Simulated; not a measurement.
## Te on W(110): change of the work function

Aim: the work function of W(110) at several coverages of Te (longbridge site), and the dipole that each adsorbate carries.

Main program and level: unnamed code; plane-wave DFT, r2SCAN, built-in PAW.

**1. The structure**

The cell holds 4 atoms: 4 W. Cell: a = 2.737 Å, b = 2.737 Å, c = 24.703 Å, α = 90.0°, β = 90.0°, γ = 70.5°. Vacuum lies along c.

**2. The clean slab**

The bare slab comes first, as the zero from which every change is counted. The two lowest layers are held at bulk places and the upper ones relax. The dipole correction removes the false field that a one-sided slab makes across the periodic vacuum, so each face gets a flat vacuum level of its own.

Contents of input.yaml:

```yaml
crystal:
  lattice:
    - [2.2344574285, -1.58, 0.0]
    - [2.2344574285, 1.58, 0.0]
    - [0.0, 0.0, 24.7033722856]
  atoms:
    - { symbol: W, position: [0.0, 0.0, 0.3643227287] }
    - { symbol: W, position: [0.5, 0.5, 0.4547742429] }
    - { symbol: W, position: [0.0, 0.0, 0.5452257571] }
    - { symbol: W, position: [0.5, 0.5, 0.6356772713] }
kpoints:
  mp_grid: { grid: [12, 12, 1] }
hamiltonian:
  xc: r2scan
scf:
  occupations: { method: fermi_dirac, width: 0.1 }
  convergence: { dr2_threshold: 1.0e-08 }
efield:
  axis: 3
  dipole_correction: true
  ramp_position: 0.97
  ramp_width: 0.06
relax:
  f_tol: 0.02
  max_steps: 60
  constraints: [{ sites: [0, 1] }]
output:
  write_potential: true
  write_density: true
  volumetric_format: npy
```

On the command line:

```
> dft run input.yaml --threads 4 --pin off --max-ram 12288MiB --backend cpu --events-out ev --progress --plain --runs-dir out
```

Numbers of over 12 decimals in the logs are rounded to 6 here.

The program printed:

```text
Engine: dft, aarch64-unknown-linux-gnu
Pseudopotentials: kind: paw
Pseudopotential: W, paw, valence charge 14, recommended cutoff 500 eV (meta_gga), W.paw
Functional definition: r2SCAN
  parameter k0 = 0.174
  parameter k1 = 0.065
  parameter a1 = 4.9479
  exchange = r2scan_x(k0 = k0, k1 = k1, a1 = a1)
  correlation = r2scan_c
Crystal: 4 atoms, lattice volume = 174.428 Å³
Basis set: ecut = 500 eV, 4359 PW (Γ), exchange–correlation on 80×80×768 points (64 copies of the dense FFT grid, shifted against one another)
Bands: 34, of which v1, the nominal top of the filled ones, is band 28 counted from 1 (27 counted from 0)
Symmetry: 4 space group operations
k-points: 43 of 144
Non-local potential: W, projectors of the file, l = 0: 3, l = 1: 2, l = 2: 2, l = 3: 1
PAW form: soft (Blöchl's): semilocal exchange-correlation on the pseudo side does not see the compensation charge
PAW frozen core: W, regenerated for the run's functional (the file was generated under x = pbe(κ = 0.804, μ = 0.219515), c = pbe(β = 0.066725))
PAW one-centre angular grid: W, 590 points (default); XC on 160 Gauss nodes
Initial density: superposition of atomic densities (neutral atoms: chi_scale 0, normalization atom), corrected by the library's trained network
Initial wavefunctions: pseudopotential atomic-orbital guess
Functional: x = r2scan, c = r2scan; τ floored in thin density (d = 2e-4 eV/Å³)
SCF iter   1: F=—  HF=-41586.115813 eV  |F-HF|=—  |Δ(HF+E_count)|=         —  Δρ=1.04e-2  dr2=1.97e0  dr2_τ=2.08e-1  ethr=1.77e-3  p=0.000 e·Å  D=8.04e-14 V/Å  ΔV_dip=-0.00 eV  dr2_dipole=6.48e-7  V_vac-E_F(+/−)=5.20/5.20 eV  ⟨swp⟩=8.4  Hψ=16082  notcnv=0  defer=18
efield: sawtooth ramp at fractional position 0.9700 (set: `efield.ramp_position`, or a place that a band, a saddle search or an elastic batch's reference lends), width 0.0600; the density the first Hamiltonian is built on has a dipole p = 0.000 e·Å; the dipole correction subtracts the counter field D = 8.04e-14 V/Å, which shifts the + side's vacuum level by -0.00 eV against the − side's; the planar-averaged density in the ramp window peaks in size at 1.2e-5 e/Å³
automatic band count: the SCF goes on with 40 bands, as 34 were too few: the levels above may hold too much charge
preconditioner: auto → LDOS  [metal: Δε(μ)=0.050 eV  Ē_g=6.439 eV  σ=0.100 eV  W_gap=0.12  n_scr=16 (ndim 8)  ℏωp=13.8 eV  f_vac=0.560  D(μ)=3.08/eV (n_scr^D=14)  β→1.0]
SCF iter   2: F=—  HF=-41586.085030 eV  |F-HF|=—  |Δ(HF+E_count)|=   3.08e-2  Δρ=3.54e-3  dr2=1.20e-1  dr2_τ=2.83e-2  ethr=1.77e-3  p=-0.000 e·Å  D=-7.43e-6 V/Å  ΔV_dip=0.00 eV  dr2_dipole=6.34e-7  V_vac-E_F(+/−)=4.97/4.97 eV  ⟨swp⟩=2.1  Hψ=2486  notcnv=0  defer=50
SCF iter   3: F=—  HF=-41586.085635 eV  |F-HF|=—  |Δ(HF+E_count)|=   6.05e-4  Δρ=7.09e-4  dr2=4.86e-3  dr2_τ=1.14e-4  ethr=2.15e-4  p=-0.000 e·Å  D=-1.16e-6 V/Å  ΔV_dip=0.00 eV  dr2_dipole=1.32e-8  V_vac-E_F(+/−)=4.98/4.98 eV  ⟨swp⟩=2.0  Hψ=2076  notcnv=0  defer=50
SCF iter   4: F=—  HF=-41586.085838 eV  |F-HF|=—  |Δ(HF+E_count)|=   2.04e-4  Δρ=2.31e-4  dr2=2.17e-4  dr2_τ=9.11e-6  ethr=8.67e-6  p=-0.000 e·Å  D=-1.26e-6 V/Å  ΔV_dip=0.00 eV  dr2_dipole=1.57e-9  V_vac-E_F(+/−)=4.99/4.99 eV  ⟨swp⟩=2.2  Hψ=2328  notcnv=0  defer=50
SCF iter   5: F=—  HF=-41586.085860 eV  |F-HF|=—  |Δ(HF+E_count)|=   2.12e-5  Δρ=8.97e-5  dr2=2.50e-5  dr2_τ=1.46e-6  ethr=3.88e-7  p=-0.000 e·Å  D=-1.27e-6 V/Å  ΔV_dip=0.00 eV  dr2_dipole=3.12e-11  V_vac-E_F(+/−)=4.98/4.98 eV  ⟨swp⟩=3.3  Hψ=3263  notcnv=0  defer=50
SCF iter   6: F=—  HF=-41586.085863 eV  |F-HF|=—  |Δ(HF+E_count)|=   3.81e-6  Δρ=2.20e-5  dr2=1.64e-6  dr2_τ=1.45e-7  ethr=4.46e-8  p=-0.000 e·Å  D=-5.81e-7 V/Å  ΔV_dip=0.00 eV  dr2_dipole=2.25e-13  V_vac-E_F(+/−)=4.98/4.98 eV  ⟨swp⟩=2.9  Hψ=3102  notcnv=0  defer=50
SCF iter   7: F=—  HF=-41586.085862 eV  |F-HF|=—  |Δ(HF+E_count)|=   9.53e-7  Δρ=7.59e-6  dr2=1.09e-7  dr2_τ=5.66e-9  ethr=2.93e-9  p=-0.000 e·Å  D=-3.13e-7 V/Å  ΔV_dip=0.00 eV  dr2_dipole=7.02e-12  V_vac-E_F(+/−)=4.98/4.98 eV  ⟨swp⟩=2.3  Hψ=2472  notcnv=0  defer=50
SCF iter   8: F=—  HF=-41586.085863 eV  |F-HF|=—  |Δ(HF+E_count)|=   1.49e-7  Δρ=2.54e-6  dr2=1.86e-8  dr2_τ=2.68e-9  ethr=1.79e-11  p=-0.000 e·Å  D=-1.02e-7 V/Å  ΔV_dip=0.00 eV  dr2_dipole=2.04e-12  V_vac-E_F(+/−)=4.98/4.98 eV  ⟨swp⟩=12.8  Hψ=12667  notcnv=0
SCF iter   9: F=-41586.085863 eV  HF=-41586.085863 eV  |F-HF|=1.28e-9  |Δ(HF+E_count)|=   1.06e-9  Δρ=6.59e-7  dr2=1.09e-9  dr2_τ=8.87e-11  ethr=1.79e-11  p=-0.000 e·Å  D=-2.56e-8 V/Å  ΔV_dip=0.00 eV  dr2_dipole=3.86e-15  V_vac-E_F(+/−)=4.98/4.98 eV  ⟨swp⟩=11.7  Hψ=11303  notcnv=0
SCF 1 converged in 9 iterations: F = -41586.085863 eV  dr2 = 1.09e-9
  greatest PAW one-centre occupation: 0.999 electrons in one spin orbital (limit 2), on the W atom at site 0 (counted from 0), in its partial waves of l = 0
relax step   1: F+E_penalty+E_count = -41586.08586262 eV  Δ(F+E_penalty+E_count) = +0.000e0 eV  max|allowed force component| = 7.143e-1 eV/Å  Δτ_max = 0.0000 Å  (9 SCF iters, accepted)
Bands: 40, of which v1, the nominal top of the filled ones, is band 28 counted from 1 (27 counted from 0)
Initial density: handed on by an earlier stage of this run
Initial wavefunctions: those handed on with the density
iter 1 solved again at ethr=1.45e-3 eV; its pass at ethr=3.10e-3 eV (dr2=8.14e-1 eV) is discarded
SCF iter   1: F=—  HF=-41585.426682 eV  |F-HF|=—  |Δ(HF+E_count)|=         —  Δρ=1.09e-2  dr2=7.75e-1  dr2_τ=3.68e0  ethr=1.45e-3  p=0.000 e·Å  D=7.70e-7 V/Å  ΔV_dip=-0.00 eV  dr2_dipole=1.08e-1  V_vac-E_F(+/−)=4.95/4.95 eV  ⟨swp⟩=1.7  Hψ=7120  notcnv=0  defer=44
efield: sawtooth ramp at fractional position 0.9700 (set: `efield.ramp_position`, or a place that a band, a saddle search or an elastic batch's reference lends), width 0.0600; the density the first Hamiltonian is built on has a dipole p = 0.000 e·Å; the dipole correction subtracts the counter field D = 7.70e-7 V/Å, which shifts the + side's vacuum level by -0.00 eV against the − side's; the planar-averaged density in the ramp window peaks in size at 1.7e-6 e/Å³
preconditioner: auto → LDOS  [metal: Δε(μ)=0.008 eV  Ē_g=6.574 eV  σ=0.100 eV  W_gap=0.02  n_scr=16 (ndim 8)  ℏωp=13.8 eV  f_vac=0.567  D(μ)=2.79/eV (n_scr^D=12)  β→1.0]
SCF iter   2: F=—  HF=-41586.056266 eV  |F-HF|=—  |Δ(HF+E_count)|=   6.30e-1  Δρ=8.10e-3  dr2=5.08e-1  dr2_τ=1.94e-2  ethr=1.38e-3  p=0.020 e·Å  D=2.10e-2 V/Å  ΔV_dip=-0.52 eV  dr2_dipole=7.38e-2  V_vac-E_F(+/−)=4.52/5.04 eV  ⟨swp⟩=3.4  Hψ=3621  notcnv=0  defer=45
[...]
relax step   4: F+E_penalty+E_count = -41586.10643834 eV  Δ(F+E_penalty+E_count) = -2.382e-3 eV  max|allowed force component| = 2.201e-2 eV/Å  Δτ_max = 0.0199 Å  (8 SCF iters, accepted)
SCF iter   1: F=—  HF=-41586.106210 eV  |F-HF|=—  |Δ(HF+E_count)|=         —  Δρ=1.46e-4  dr2=2.82e-4  dr2_τ=7.59e-4  ethr=2.39e-6  p=0.003 e·Å  D=3.41e-3 V/Å  ΔV_dip=-0.08 eV  dr2_dipole=8.21e-5  V_vac-E_F(+/−)=4.90/4.98 eV  ⟨swp⟩=2.0  Hψ=2844  notcnv=0  defer=58
efield: sawtooth ramp at fractional position 0.9700 (set: `efield.ramp_position`, or a place that a band, a saddle search or an elastic batch's reference lends), width 0.0600; the density the first Hamiltonian is built on has a dipole p = 0.003 e·Å; the dipole correction subtracts the counter field D = 3.41e-3 V/Å, which shifts the + side's vacuum level by -0.08 eV against the − side's; the planar-averaged density in the ramp window peaks in size at 2.0e-6 e/Å³
preconditioner: auto → LDOS  [metal: Δε(μ)=0.023 eV  Ē_g=6.452 eV  σ=0.100 eV  W_gap=0.06  n_scr=16 (ndim 8)  ℏωp=13.8 eV  f_vac=0.563  D(μ)=2.93/eV (n_scr^D=12)  β→1.0]
SCF iter   2: F=—  HF=-41586.106460 eV  |F-HF|=—  |Δ(HF+E_count)|=   2.50e-4  Δρ=6.84e-5  dr2=3.81e-5  dr2_τ=2.30e-6  ethr=5.03e-7  p=0.003 e·Å  D=3.45e-3 V/Å  ΔV_dip=-0.09 eV  dr2_dipole=3.49e-6  V_vac-E_F(+/−)=4.90/4.98 eV  ⟨swp⟩=2.1  Hψ=2679  notcnv=0  defer=58
SCF iter   3: F=—  HF=-41586.106454 eV  |F-HF|=—  |Δ(HF+E_count)|=   6.36e-6  Δρ=3.14e-5  dr2=5.77e-6  dr2_τ=2.93e-7  ethr=6.81e-8  p=0.003 e·Å  D=3.41e-3 V/Å  ΔV_dip=-0.08 eV  dr2_dipole=1.31e-9  V_vac-E_F(+/−)=4.90/4.98 eV  ⟨swp⟩=3.1  Hψ=3176  notcnv=0  defer=58
SCF iter   4: F=—  HF=-41586.106449 eV  |F-HF|=—  |Δ(HF+E_count)|=   5.01e-6  Δρ=7.11e-6  dr2=9.41e-8  dr2_τ=1.09e-8  ethr=1.03e-8  p=0.003 e·Å  D=3.39e-3 V/Å  ΔV_dip=-0.08 eV  dr2_dipole=8.12e-10  V_vac-E_F(+/−)=4.90/4.98 eV  ⟨swp⟩=2.3  Hψ=2371  notcnv=0  defer=58
SCF iter   5: F=—  HF=-41586.106449 eV  |F-HF|=—  |Δ(HF+E_count)|=   5.53e-8  Δρ=1.69e-6  dr2=1.23e-8  dr2_τ=1.16e-9  ethr=1.79e-11  p=0.003 e·Å  D=3.37e-3 V/Å  ΔV_dip=-0.08 eV  dr2_dipole=1.34e-9  V_vac-E_F(+/−)=4.90/4.98 eV  ⟨swp⟩=12.7  Hψ=12637  notcnv=0
SCF iter   6: F=-41586.106449 eV  HF=-41586.106449 eV  |F-HF|=6.11e-10  |Δ(HF+E_count)|=  4.87e-10  Δρ=5.73e-7  dr2=1.43e-9  dr2_τ=4.38e-11  ethr=1.79e-11  p=0.003 e·Å  D=3.36e-3 V/Å  ΔV_dip=-0.08 eV  dr2_dipole=2.53e-10  V_vac-E_F(+/−)=4.90/4.98 eV  ⟨swp⟩=11.0  Hψ=10808  notcnv=0
SCF 5 converged in 6 iterations: F = -41586.106449 eV  dr2 = 1.43e-9
relax step   5: F+E_penalty+E_count = -41586.10644905 eV  Δ(F+E_penalty+E_count) = -1.071e-5 eV  max|allowed force component| = 5.944e-3 eV/Å  Δτ_max = 0.0021 Å  (6 SCF iters, accepted)
NSCF: frozen V_eff on 43 k-points
the band table was solved once a step of the walk had ended and its energy, with any forces and stress, was formed, with the checks that follow a solve (9597 applications of the Hamiltonian). They found nothing against the state; the energy, forces and stress were not computed again (output.eigenvalues in the input reference)
iter 1 solved again at ethr=2.56e-12 eV; its pass at ethr=3.10e-3 eV (dr2=1.43e-9 eV) is discarded
SCF iter   1: F=—  HF=-41586.106449 eV  |F-HF|=—  |Δ(HF+E_count)|=         —  Δρ=5.73e-7  dr2=1.43e-9  dr2_τ=4.38e-11  ethr=2.56e-12  p=0.003 e·Å  D=3.36e-3 V/Å  ΔV_dip=-0.08 eV  dr2_dipole=2.53e-10  V_vac-E_F(+/−)=4.90/4.98 eV  ⟨swp⟩=2.7  Hψ=6592  notcnv=0
efield: sawtooth ramp at fractional position 0.9700 (kept from the solve that this one continues, or follows in the run), width 0.0600; the density the first Hamiltonian is built on has a dipole p = 0.003 e·Å; the dipole correction subtracts the counter field D = 3.36e-3 V/Å, which shifts the + side's vacuum level by -0.08 eV against the − side's; the planar-averaged density in the ramp window peaks in size at 2.0e-6 e/Å³
preconditioner: auto → LDOS  [metal: Δε(μ)=0.023 eV  Ē_g=6.450 eV  σ=0.100 eV  W_gap=0.06  n_scr=16 (ndim 8)  ℏωp=13.8 eV  f_vac=0.563  D(μ)=2.93/eV (n_scr^D=12)  β→1.0]
SCF iter   2: F=-41586.106449 eV  HF=-41586.106449 eV  |F-HF|=2.47e-10  |Δ(HF+E_count)|=  8.44e-10  Δρ=2.22e-7  dr2=3.37e-10  dr2_τ=8.08e-12  ethr=2.56e-12  p=0.003 e·Å  D=3.36e-3 V/Å  ΔV_dip=-0.08 eV  dr2_dipole=1.23e-11  V_vac-E_F(+/−)=4.90/4.98 eV  ⟨swp⟩=9.8  Hψ=9524  notcnv=0
SCF 6 converged in 2 iterations: F = -41586.106449 eV  dr2 = 3.37e-10
NSCF: frozen V_eff on 43 k-points
the band table was solved once a step of the walk had ended and its energy, with any forces and stress, was formed, with the checks that follow a solve (7731 applications of the Hamiltonian). They found nothing against the state; the energy, forces and stress were not computed again (output.eigenvalues in the input reference)
WARN: The output density's exchange-correlation potential varies sharply where the density is thin. Do not read a vacuum level from v_tot or v_xc, or from such a field of the output density. On a cell that repeats whose density bears no net charge and no dipole along the vacuum's axis use v_es (v_loc + v_h of the components); under efield.dipole_correction with no amplitude use v_es + v_field, which holds any externa [...]
SCF converged after 2 iterations
Free energy (F): -41586.106449 eV
Harris-Foulkes:  -41586.106449 eV  (|F-HF|=2.47e-10)
Internal energy: -41586.011850 eV  (E = F + TS)
E sigma→0 (E₀):  -41586.059149 eV
Entropy (-TS):   -0.094600 eV (-23.650 meV/atom)
Fermi energy:    5.101259 eV
Dipole field:    D = 0.003355 V/Å  (p = 0.003234 e·Å, saw-weighted, corrected)
Work function:   Φ+ = 4.9000 eV   Φ− = 4.9829 eV
Levels:          The Fermi level and band energies are counted from a zero that moves with the ramp; work functions are not
--- Per-component energies (eV) ---
  E_band       = -1346.646033
  E_kinetic    = 1795.600402
  E_local      = -71599.080510  (includes V_loc(G=0)·N_el)
  E_nonlocal   = 7.329682
  E_hartree    = 34981.120824
  E_xc         = -991.708777
  E_vxc        = -1033.698777  (∫ρ·V_xc dr)
  E_paw        = -34372.731223  (= ΣΔE_a)
  E_vpaw       = -532.783174  (= ΣTr[D̂ρ^β])
  E_aug_tail   = -0.000211  (compensation charges beyond the density's cutoff)
  E_vtau       = 53.740455  (kinetic-family band-sum trace: ∫τ·v_τ [+ j·A + Jᵃ·Aᵃ] dr)
  E_efield     = 0.000005  (sawtooth field / dipole correction)
  E_vefield    = 0.001375  (∫n·V_field dr)
  E_ewald      = 28595.809753
  E_core_change = -2.351795  (= ΣΔE_core)
  E_smearing   = -0.094600  (= −TS)
  E_closure    = -0.000000  (closes the sum)
  Σ components = -41586.106449   (vs F -41586.106449, Δ=0.00e0)
--- Forces (eV/Å), atoms counted from 1 ---
  atom   1  W      0.00000000     0.00000000     0.56452674
  atom   2  W      0.00000000    -0.00000000    -0.57197482
  atom   3  W      0.00000000     0.00000000     0.00594094
  atom   4  W      0.00000000     0.00000000     0.00150026
  max |Σ_I F_I| component: 6.87e-6 eV/Å
--- Band table (eV; the first three rows and the last of 43) ---
  k-point 0: bands = [... 24 lower, 3.6084, 3.6280, 3.8654, 4.3188, 4.6659, 5.6037, 5.9161, 7.0435, ... 8 higher]
  k-point 1: bands = [... 24 lower, 3.3879, 3.5998, 3.9944, 4.2961, 4.6810, 5.1871, 6.1691, 6.8459, ... 8 higher]
  k-point 2: bands = [... 24 lower, 3.1647, 3.3436, 3.7629, 4.1985, 4.8308, 5.2206, 6.6410, 6.7188, ... 8 higher]
  k-point 42: bands = [... 24 lower, 3.5811, 5.7545, 5.8282, 6.2874, 6.3005, 7.0466, 7.1204, 8.9479, ... 8 higher]
--- Relaxed structure (5 steps of the walk, 4 accepted, 0 SCFs on fresh bases) ---
  F+E_penalty+E_count = -41586.10644905 eV   max|allowed force component| = 5.944e-3 eV/Å
  atoms:
    - { symbol: W, position: [0.0, 0.0, 0.3643227287] }
    - { symbol: W, position: [0.5, 0.5, 0.4547742429] }
    - { symbol: W, position: [-3.1503594141972556e-19, 3.1503594141972556e-19, 0.545952] }
    - { symbol: W, position: [0.5, 0.5, 0.633776] }
```

It took 77 s on 4 threads of Arm Neoverse V1, shared host; peak memory 0.98 GiB; 5.1 min of CPU time.

Relaxation path:

```csv
step,energy less that of the first step (eV),largest force component (eV/Å)
1,0.0000,0.7143
2,0.1023,1.8824
3,-0.0182,0.2247
4,-0.0206,0.0220
5,-0.0206,0.0059
```

Relaxation step 2 was tried and not accepted.

Forces are held to the 4 operations that the run works with; a distortion that breaks them can't arise in this run.

The atoms that moved most (Å):

```csv
atom,dx,dy,dz,length
W4,0.000,0.000,-0.047,0.047
W3,0.000,0.000,0.018,0.018
```

Numbers from this step:

```
energy at zero smearing        : -41586.0591 eV
work function, upper face      : 4.900 eV
work function, lower face      : 4.983 eV
dipole along the normal        : 0.003234 e·Å
step between the vacuum levels : -0.08288 eV
```

Running mean over 2.234 Å of the planar mean; the ramp of the sawtooth is left out. The electron's electrostatic potential energy less the Fermi level by z:

z (Å), electron's electrostatic potential energy less the Fermi level (eV) and a bar from the least value:
```
      3.0        5.0 ##############################
      3.5        5.0 ##############################
      4.0        5.0 ##############################
      4.5        5.0 ##############################
      5.0        5.0 ##############################
      5.5        4.9 ##############################
      6.0        4.8 ##############################
      6.5        4.5 #############################
      7.0        3.4 ###########################
      7.5        0.0 ######################
      8.0       -5.6 ############
      8.5      -10.4 #####
      9.0      -12.1 ##
      9.5      -12.3 #
     10.0      -12.4 #
     10.5      -12.5 #
     11.0      -12.6 #
     11.5      -12.6 #
     12.0      -12.5 #
     12.5      -12.5 #
     13.0      -12.6 #
     13.5      -12.7 #
     14.0      -13.0 
     14.5      -13.2 
     15.0      -12.9 
     15.5      -12.3 #
     16.0      -11.2 ###
     16.5       -7.4 ##########
     17.0       -1.7 ###################
     17.5        2.6 ##########################
     18.0        4.2 #############################
     18.5        4.7 ##############################
     19.0        4.8 ##############################
     19.5        4.9 ##############################
     20.0        4.9 ##############################
     20.5        4.9 ##############################
     21.0        4.9 ##############################
     21.5        4.9 ##############################
```

The relaxation took 5 steps and lowered the energy by 0.021 eV; the largest force on the free atoms ends at 0.0059 eV/Å.

The work function of the upper face is 4.90 eV.

[end of part 1 of 5]

[Logs are printed without paths, hosts, clocks, repeated set-up lines and the standing remarks that a program may print on its own settings, such as how far it seeks lower states.]

[Hosts, paths, dates, database ids (printed as entryN), source tags and the programs' standing remarks are cut or masked in the printed files.]

[Maps of the electrostatic potential energy from the program leave out the sawtooth potential of an applied field or a dipole correction, so their vacuum need not be flat; planar profiles and work functions include it.]
